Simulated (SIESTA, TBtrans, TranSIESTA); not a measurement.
# Green-function transport: 4 layers of Pd in Ag(100), on the host's in-plane sites (relaxed at zero bias, lead layers held)

Which level of theory is enough for the transmission of 4 layers of Pd in Ag(100), on the host's in-plane sites (relaxed at zero bias, lead layers held)? The current runs along the third cell vector; the first and last atoms are layers of the leads.

Main program and level: SIESTA 5.4.2, TranSIESTA 5.4.2 and TBtrans 5.4.2; PBE, numerical atomic orbitals (DZP), PseudoDojo norm-conserving files converted to PSML; other levels are named step by step, in the first sound run; inputs show where later runs differ.

In doubt: a PseudoDojo file used here is known to give poor structures and forces (step 2), which bears on pressures, cells, forces and phonons.

### 1. Set-up

The cell holds 16 atoms: 12 Ag and 4 Pd. Cell: a = 2.934 Å, b = 2.934 Å, c = 32.003 Å, α = 90.0°, β = 90.0°, γ = 90.0°. Regions: left electrode layer, 4 atoms (4 Ag); scattering region, 8 atoms (4 Ag and 4 Pd); right electrode layer, 4 atoms (4 Ag). The structure's axis is c.

As a file:

```cif
data_structure
_symmetry_space_group_name_H-M 'P 1'
_symmetry_Int_Tables_number 1
_cell_length_a 2.9345
_cell_length_b 2.9345
_cell_length_c 32.0027
_cell_angle_alpha 90.000
_cell_angle_beta 90.000
_cell_angle_gamma 90.000
_cell_volume 275.58
loop_
_atom_site_label
_atom_site_type_symbol
_atom_site_fract_x
_atom_site_fract_y
_atom_site_fract_z
_atom_site_occupancy
Ag1 Ag 0.00000 0.00000 0.03242 1
Ag2 Ag 0.50000 0.50000 0.09726 1
Ag3 Ag 0.00000 0.00000 0.16210 1
Ag4 Ag 0.50000 0.50000 0.22693 1
Ag5 Ag 0.00000 0.00000 0.29177 1
Ag6 Ag 0.50000 0.50000 0.35661 1
Pd7 Pd 0.00000 0.00000 0.41677 1
Pd8 Pd 0.50000 0.50000 0.47226 1
Pd9 Pd 0.00000 0.00000 0.52774 1
Pd10 Pd 0.50000 0.50000 0.58323 1
Ag11 Ag 0.00000 0.00000 0.64339 1
Ag12 Ag 0.50000 0.50000 0.70823 1
Ag13 Ag 0.00000 0.00000 0.77307 1
Ag14 Ag 0.50000 0.50000 0.83790 1
Ag15 Ag 0.00000 0.00000 0.90274 1
Ag16 Ag 0.50000 0.50000 0.96758 1
```

### 2. Relaxation with the leads held

Contact distances set the coupling to the leads, so they are relaxed before any transport step; the lead layers are held so that they stay copies of the electrode cell.

RELAX.fdf reads:

```
SystemLabel RELAX
NumberOfAtoms 16
NumberOfSpecies 2
%block ChemicalSpeciesLabel
  1 47 Ag
  2 46 Pd
%endblock ChemicalSpeciesLabel
LatticeConstant 1.0 Ang
%block LatticeVectors
  2.934493 0.000000 0.000000
  0.000000 2.934493 0.000000
  0.000000 0.000000 32.002684
%endblock LatticeVectors
AtomicCoordinatesFormat Ang
%block AtomicCoordinatesAndAtomicSpecies
  0.000000 0.000000 1.037500 1
  1.467247 1.467247 3.112500 1
  0.000000 0.000000 5.187500 1
  1.467247 1.467247 7.262500 1
  0.000000 0.000000 9.337500 1
  1.467247 1.467247 11.412500 1
  0.000000 0.000000 13.337835 2
  1.467247 1.467247 15.113506 2
  0.000000 0.000000 16.889177 2
  1.467247 1.467247 18.664848 2
  0.000000 0.000000 20.590184 1
  1.467247 1.467247 22.665184 1
  0.000000 0.000000 24.740184 1
  1.467247 1.467247 26.815184 1
  0.000000 0.000000 28.890184 1
  1.467247 1.467247 30.965184 1
%endblock AtomicCoordinatesAndAtomicSpecies
XC.Functional GGA
XC.Authors PBE
PAO.BasisSize DZP
PAO.EnergyShift 0.01 Ry
PAO.SplitNorm 0.15
Mesh.Cutoff 300 Ry
ElectronicTemperature 800 K
Spin non-polarized
MaxSCFIterations 100
SCF.MustConverge false
SCF.DM.Tolerance 0.0002
SCF.H.Tolerance 0.002 eV
SCF.Mixer.Method Pulay
SCF.Mixer.Weight 0.05
SCF.Mixer.History 10
WriteMullikenPop 1
%block kgrid.MonkhorstPack
  10 0 0 0.0
  0 10 0 0.0
  0 0 2 0.0
%endblock kgrid.MonkhorstPack
Diag.ParallelOverK true
MD.TypeOfRun Broyden
MD.Steps 40
MD.MaxForceTol 0.05 eV/Ang
MD.MaxDispl 0.15 Ang
Geometry.Must.Converge false
WriteForces true
WriteMDXmol true
%block Geometry.Constraints
  atom [1 -- 4]
  atom [13 -- 16]
%endblock Geometry.Constraints
```

Run with:

```
$ OMP_NUM_THREADS=1 mpirun -n 4 siesta RELAX.fdf > relax.out
```

The log of the run:

```text
[set-up: chosen lines alone; mixer, timer, moment and ruler lines and repeats of a warning are left out throughout]
                           *  WELCOME TO SIESTA  *
reinit: Reading from file RELAX.fdf
reinit: System Label: RELAX
Semicore shell(s) with  8 electrons included in the valence for Ag
Semicore shell(s) with  8 electrons included in the valence for Pd
%block PAO.Basis                 # Define Basis set
# WARNING: This information might be incomplete!
Ag                    5                    # Species label, number of l-shells
 n=4   0   1                         # n, l, Nzeta
   2.481
   1.000
 n=5   0   2                         # n, l, Nzeta
   6.899      5.057
   1.000      1.000
 n=4   1   1                         # n, l, Nzeta
   2.799
   1.000
 n=5   1   1                         # n, l, Nzeta
   6.899
   1.000
 n=4   2   2                         # n, l, Nzeta
   4.369      2.859
   1.000      1.000
Pd                    5                    # Species label, number of l-shells
 n=4   0   1                         # n, l, Nzeta
   2.568
   1.000
 n=5   0   2                         # n, l, Nzeta
   7.504      5.540
   1.000      1.000
 n=4   1   1                         # n, l, Nzeta
   2.914
   1.000
 n=5   1   1                         # n, l, Nzeta
   7.504
   1.000
 n=4   2   2                         # n, l, Nzeta
   4.908      3.224
   1.000      1.000
%endblock PAO.Basis
siesta: System type = bulk
initatomlists: Number of atoms, orbitals, and projectors:     16   304   288
redata: Spin configuration                          = none
redata: Mesh Cutoff                                 =   300.0000 Ry
redata: Max. number of SCF Iter                     =      100
Total number of electrons:   300.000000
siesta: k-grid: Number of k-points = 116
  [ 1 -- 4 ]
  [ 13 -- 16 ]
                        Begin Broyden opt. move =      0
Attempting to read DM from file... Failed...
InitMesh: MESH = 32 x 32 x 360 = 368640
InitMesh: Mesh cutoff (required, used) =   300.000   328.652 Ry
[...]
iscf     Eharris(eV)        E_KS(eV)     FreeEng(eV)     dDmax    Ef(eV) dHmax(eV)
   scf:    1   -62852.086516   -64529.427662   -64529.591362  1.303552 -1.381952252.512104
   scf:    2    32490.250192   -35681.300048   -35681.473632 16.791939  3.321741**********
   scf:    3   -60205.661615   -65112.724363   -65112.787353 17.005905 -1.825720125.172467
   scf:    4   -65334.594188   -65322.274894   -65322.448714  0.195956 -1.901531 13.723306
   scf:    5   -65319.490624   -65327.196119   -65327.359649  0.227169 -2.104703 33.121399
   scf:    6   -65036.363471   -65259.709024   -65259.795020  0.248314 -2.689968 86.854030
   scf:    7   -64070.882310   -65029.877120   -65030.046973  0.329040 -2.001311170.403155
   scf:    8   -65379.759641   -65228.627211   -65228.793631  0.101725 -2.358476102.994155
   scf:    9   -65230.229826   -65229.685698   -65229.851608  0.024321 -2.364709104.889774
   scf:   10   -65270.545524   -65250.677833   -65250.842802  0.019104 -2.408019 95.897741
   scf:   11   -65377.700351   -65329.036751   -65329.206170  0.064905 -2.654419 43.780629
   scf:   12   -65346.235483   -65348.767410   -65348.924369  0.073447 -2.864286  3.294809
[... 93 or more further cycles, with the geometry moves between them ...]
   scf:    1   -65341.793547   -65346.542943   -65346.694855  0.012870 -2.966723 14.471535
   scf:    2   127669.885599    -1137.594906    -1137.686559 30.100025  4.544650**********
   scf:    3   -65778.398195   -65348.995932   -65349.159175 30.089640 -2.919189  0.955563
   scf:    4   -65348.994590   -65349.004454   -65349.166698  0.002615 -2.924809  0.427394
   scf:    5   -65349.002126   -65349.005172   -65349.167657  0.000918 -2.923665  0.324111
   scf:    6   -65349.005799   -65349.006270   -65349.168877  0.000571 -2.923075  0.120076
   scf:    7   -65349.006540   -65349.006579   -65349.169057  0.000329 -2.924050  0.050877
   scf:    8   -65349.006228   -65349.006485   -65349.169040  0.000309 -2.923851  0.073758
   scf:    9   -65349.006582   -65349.006537   -65349.169072  0.000033 -2.923989  0.048101
   scf:   10   -65349.006636   -65349.006605   -65349.169096  0.000086 -2.924257  0.011801
mix: Pulay -- inversion failed, > SVD [rank/size] 2 / 9
   scf:   11   -65349.006578   -65349.006593   -65349.169098  0.000035 -2.924201  0.007596
   scf:   12   -65349.006610   -65349.006602   -65349.169099  0.000096 -2.924345  0.001238
SCF Convergence by DM+H criterion
max |DM_out - DM_in|         :     0.0000962962
max |H_out - H_in|      (eV) :     0.0012375321
SCF cycle converged after 12 iterations
[...]
siesta: E_KS(eV) =           -65349.0066
[...]
Max    0.021756    constrained
[...]
outcoor: Relaxed atomic coordinates (Ang):
[...]
siesta: Final energy (eV):
siesta:  Band Struct. =   -9568.374454
siesta:       Kinetic =   22235.496406
siesta:       Hartree =   15407.531822
siesta:         Edftu =       0.000000
siesta:       Eso     =       0.000000
siesta:    Ext. field =       0.000000
siesta:         Exch. =   -9316.381406
siesta:         Corr. =    -544.017670
siesta:     Bulk bias =       0.000000
siesta:   Exch.-corr. =   -9860.399076
siesta:  Ion-electron =  -54389.285431
siesta:       Ion-ion =  -38742.350324
siesta:       Ekinion =       0.000000
siesta: D3 dispersion =       0.000000
siesta:         Total =  -65349.006602
siesta:         Fermi =      -2.924345
[...]
WARNING: BASIS_ENTHALPY and BASIS_HARRIS_ENTHALPY files are deprecated. They will be removed in future releases.
[...]
Mulliken Atomic Populations:
Atom #   charge [q] valence [e]  Species
     1    -0.000169   19.000169  Ag
     2     0.000244   18.999756  Ag
     3     0.000171   18.999829  Ag
     4     0.001194   18.998806  Ag
     5    -0.013007   19.013007  Ag
     6     0.171649   18.828351  Ag
     7    -0.176442   18.176442  Pd
     8     0.016365   17.983635  Pd
     9     0.016344   17.983656  Pd
    10    -0.176376   18.176376  Pd
    11     0.171593   18.828407  Ag
    12    -0.013012   19.013012  Ag
    13     0.001203   18.998797  Ag
    14     0.000172   18.999828  Ag
    15     0.000243   18.999757  Ag
    16    -0.000170   19.000170  Ag
--------------------
 Total     0.000000
[...]
Job completed
Job completed
```

Elapsed: 8.3 min, on 4 MPI ranks of Arm Neoverse V1, shared host; peak memory 1 GiB.

Relaxation path:

| step | energy less that of the first step (eV) |
| --- | --- |
| 1 | 0.0000 |
| 2 | -0.0044 |
| 3 | -0.0121 |
| 4 | -0.0158 |
| 5 | -0.0164 |
| 6 | -0.0166 |
| 7 | -0.0162 |

The atoms that moved most (Å):

| atom | dx | dy | dz | length |
| --- | --- | --- | --- | --- |
| Pd7 | 0.000 | 0.000 | -0.071 | 0.071 |
| Pd10 | 0.000 | 0.000 | 0.071 | 0.071 |
| Ag11 | 0.000 | 0.000 | 0.041 | 0.041 |
| Ag6 | 0.000 | 0.000 | -0.041 | 0.041 |
| Pd8 | 0.000 | 0.000 | -0.021 | 0.021 |
| Pd9 | 0.000 | 0.000 | 0.021 | 0.021 |

Final coordinates:

```cif
data_structure
_symmetry_space_group_name_H-M 'P 1'
_symmetry_Int_Tables_number 1
_cell_length_a 2.9345
_cell_length_b 2.9345
_cell_length_c 32.0027
_cell_angle_alpha 90.000
_cell_angle_beta 90.000
_cell_angle_gamma 90.000
_cell_volume 275.58
loop_
_atom_site_label
_atom_site_type_symbol
_atom_site_fract_x
_atom_site_fract_y
_atom_site_fract_z
_atom_site_occupancy
Ag1 Ag 0.00000 0.00000 0.03242 1
Ag2 Ag 0.50000 0.50000 0.09726 1
Ag3 Ag 0.00000 0.00000 0.16210 1
Ag4 Ag 0.50000 0.50000 0.22693 1
Ag5 Ag 0.00000 0.00000 0.29164 1
Ag6 Ag 0.50000 0.50000 0.35534 1
Pd7 Pd 0.00000 0.00000 0.41455 1
Pd8 Pd 0.50000 0.50000 0.47160 1
Pd9 Pd 0.00000 0.00000 0.52840 1
Pd10 Pd 0.50000 0.50000 0.58545 1
Ag11 Ag 0.99997 0.99997 0.64467 1
Ag12 Ag 0.50000 0.50000 0.70836 1
Ag13 Ag 0.00000 0.00000 0.77307 1
Ag14 Ag 0.50000 0.50000 0.83790 1
Ag15 Ag 0.00000 0.00000 0.90274 1
Ag16 Ag 0.50000 0.50000 0.96758 1
```

This step gave:

| Item | Value |
| --- | --- |
| free energy | -65349.1691 eV |
| Fermi energy | -2.924 eV |
| orbitals | 304 |
| largest force component on a free atom | 0.02176 eV/Å |
| geometry steps | 8 |

The path lists 7 of the run's 8 geometries; the energy of the last one is missing from the table. From the first geometry to the last the energy changes by -0.0181 eV.

### 3. The electrode

This step: PBE, numerical atomic orbitals (DZP), PseudoDojo norm-conserving files converted to PSML; periodic bulk run (SIESTA 5.4.2).

System of this step: principal layer of the lead. The cell holds 4 atoms: 4 Ag. Its edges and angles: a = 2.934 Å, b = 2.934 Å, c = 8.300 Å, α = 90.0°, β = 90.0°, γ = 90.0°. The structure's axis is c.

The half-infinite leads enter through self-energies, which come from the Hamiltonian of one bulk principal layer. This run also gives the lead's Fermi level, to which the junction is matched.

ELEC.fdf reads:

```
SystemLabel ELEC
NumberOfAtoms 4
NumberOfSpecies 2
%block ChemicalSpeciesLabel
  1 47 Ag
  2 46 Pd
%endblock ChemicalSpeciesLabel
LatticeConstant 1.0 Ang
%block LatticeVectors
  2.934493 0.000000 0.000000
  0.000000 2.934493 0.000000
  0.000000 0.000000 8.300000
%endblock LatticeVectors
AtomicCoordinatesFormat Ang
%block AtomicCoordinatesAndAtomicSpecies
  0.000000 0.000000 1.037500 1
  1.467247 1.467247 3.112500 1
  0.000000 0.000000 5.187500 1
  1.467247 1.467247 7.262500 1
%endblock AtomicCoordinatesAndAtomicSpecies
XC.Functional GGA
XC.Authors PBE
PAO.BasisSize DZP
PAO.EnergyShift 0.01 Ry
PAO.SplitNorm 0.15
Mesh.Cutoff 300 Ry
ElectronicTemperature 300 K
Spin non-polarized
MaxSCFIterations 200
SCF.MustConverge true
SCF.DM.Tolerance 0.0001
SCF.H.Tolerance 0.001 eV
SCF.Mixer.Method Pulay
SCF.Mixer.Weight 0.05
SCF.Mixer.History 10
WriteMullikenPop 1
%block kgrid.MonkhorstPack
  10 0 0 0.0
  0 10 0 0.0
  0 0 12 0.0
%endblock kgrid.MonkhorstPack
Diag.ParallelOverK true
TS.HS.Save true
TS.DE.Save true
```

Run with:

```
$ OMP_NUM_THREADS=1 mpirun -n 4 siesta ELEC.fdf > dzp.lead.out
```

The log of the run:

```text
[set-up: chosen lines alone; mixer, timer, moment and ruler lines and repeats of a warning are left out throughout]
                           *  WELCOME TO SIESTA  *
reinit: Reading from file ELEC.fdf
reinit: System Label: ELEC
Semicore shell(s) with  8 electrons included in the valence for Ag
Semicore shell(s) with  8 electrons included in the valence for Pd
%block PAO.Basis                 # Define Basis set
# WARNING: This information might be incomplete!
Ag                    5                    # Species label, number of l-shells
 n=4   0   1                         # n, l, Nzeta
   2.481
   1.000
 n=5   0   2                         # n, l, Nzeta
   6.899      5.057
   1.000      1.000
 n=4   1   1                         # n, l, Nzeta
   2.799
   1.000
 n=5   1   1                         # n, l, Nzeta
   6.899
   1.000
 n=4   2   2                         # n, l, Nzeta
   4.369      2.859
   1.000      1.000
Pd                    5                    # Species label, number of l-shells
 n=4   0   1                         # n, l, Nzeta
   2.568
   1.000
 n=5   0   2                         # n, l, Nzeta
   7.504      5.540
   1.000      1.000
 n=4   1   1                         # n, l, Nzeta
   2.914
   1.000
 n=5   1   1                         # n, l, Nzeta
   7.504
   1.000
 n=4   2   2                         # n, l, Nzeta
   4.908      3.224
   1.000      1.000
%endblock PAO.Basis
siesta: System type = bulk
initatomlists: Number of atoms, orbitals, and projectors:      4    76    72
redata: Spin configuration                          = none
redata: Mesh Cutoff                                 =   300.0000 Ry
redata: Max. number of SCF Iter                     =      200
Total number of electrons:    76.000000
siesta: k-grid: Number of k-points = 660
Attempting to read DM from file... Failed...
InitMesh: MESH = 32 x 32 x 90 = 92160
InitMesh: Mesh cutoff (required, used) =   300.000   324.961 Ry
[...]
iscf     Eharris(eV)        E_KS(eV)     FreeEng(eV)     dDmax    Ef(eV) dHmax(eV)
   scf:    1   -16813.320232   -16851.165799   -16851.169109  1.344893 -0.320933 13.184916
   scf:    2   -16860.070717   -16855.728457   -16855.730987  0.179246 -0.621966 11.371244
   scf:    3   -16873.970710   -16868.509598   -16868.513023  0.853239 -1.947045  0.536641
   scf:    4   -16868.221364   -16868.425286   -16868.428471  0.082885 -2.102119  0.939258
   scf:    5   -16868.576825   -16868.511838   -16868.515224  0.074983 -2.140348  0.404751
   scf:    6   -16868.531860   -16868.528106   -16868.531487  0.037732 -2.114794  0.048035
   scf:    7   -16868.525503   -16868.527459   -16868.530846  0.013138 -2.123498  0.095260
mix: Pulay -- inversion failed, > SVD [rank/size] 4 / 6
   scf:    8   -16868.528881   -16868.528330   -16868.531717  0.004719 -2.115135  0.020217
   scf:    9   -16868.528412   -16868.528379   -16868.531765  0.001922 -2.115201  0.005192
   scf:   10   -16868.528385   -16868.528383   -16868.531769  0.000609 -2.115231  0.000480
   scf:   11   -16868.528383   -16868.528383   -16868.531768  0.000185 -2.115243  0.000938
   scf:   12   -16868.528383   -16868.528383   -16868.531768  0.000060 -2.115252  0.001376
   scf:   13   -16868.528383   -16868.528383   -16868.531769  0.000138 -2.115308  0.000025
   scf:   14   -16868.528383   -16868.528383   -16868.531769  0.000000 -2.115308  0.000022
SCF Convergence by DM+H criterion
max |DM_out - DM_in|         :     0.0000004490
max |H_out - H_in|      (eV) :     0.0000222612
SCF cycle converged after 14 iterations
[...]
siesta: E_KS(eV) =           -16868.5284
[...]
Max    0.003263    constrained
[...]
siesta: Final energy (eV):
siesta:  Band Struct. =   -2409.512010
siesta:       Kinetic =    5764.240792
siesta:       Hartree =    3974.361369
siesta:         Edftu =       0.000000
siesta:       Eso     =       0.000000
siesta:    Ext. field =       0.000000
siesta:         Exch. =   -2381.760630
siesta:         Corr. =    -137.866713
siesta:     Bulk bias =       0.000000
siesta:   Exch.-corr. =   -2519.627343
siesta:  Ion-electron =  -14013.649716
siesta:       Ion-ion =  -10073.853485
siesta:       Ekinion =       0.000000
siesta: D3 dispersion =       0.000000
siesta:         Total =  -16868.528383
siesta:         Fermi =      -2.115308
[...]
WARNING: BASIS_ENTHALPY and BASIS_HARRIS_ENTHALPY files are deprecated. They will be removed in future releases.
[...]
Mulliken Atomic Populations:
Atom #   charge [q] valence [e]  Species
     1    -0.000000   19.000000  Ag
     2     0.000000   19.000000  Ag
     3    -0.000000   19.000000  Ag
     4     0.000000   19.000000  Ag
--------------------
 Total    -0.000000
[...]
Job completed
Job completed
```

The job ended after 17 s (4 MPI ranks; peak memory 0.74 GiB).

Numbers from this step:

| Property | Result |
| --- | --- |
| free energy | -16868.5318 eV |
| Fermi energy | -2.115 eV |
| orbitals | 76 |
| largest coupling past the next principal layer | 0 eV |

SIESTA lists orbital radii in bohr. The longest on the lead's atoms, 6.90 bohr, is 3.65 Å, so two such orbitals overlap up to 7.30 Å; the nearest atoms of layers two apart are 10.58 Å apart. The projectors of the pseudopotentials let the Hamiltonian reach a little farther than the overlap.

The open system couples each principal layer to its neighbours alone. The stored Hamiltonian has no element past the next layer.

(Continued in part 2 of 4.)

[Logs are printed without paths, hosts, clocks, repeated set-up lines and the standing remarks that a program may print on its own settings, such as how far it seeks lower states.]

[Hosts, paths, dates, database ids (printed as entryN), source tags and the programs' standing remarks are cut or masked in the printed files.]

[The hand estimate by Mott's formula is printed only where it lies within 25 % of the full integral.]
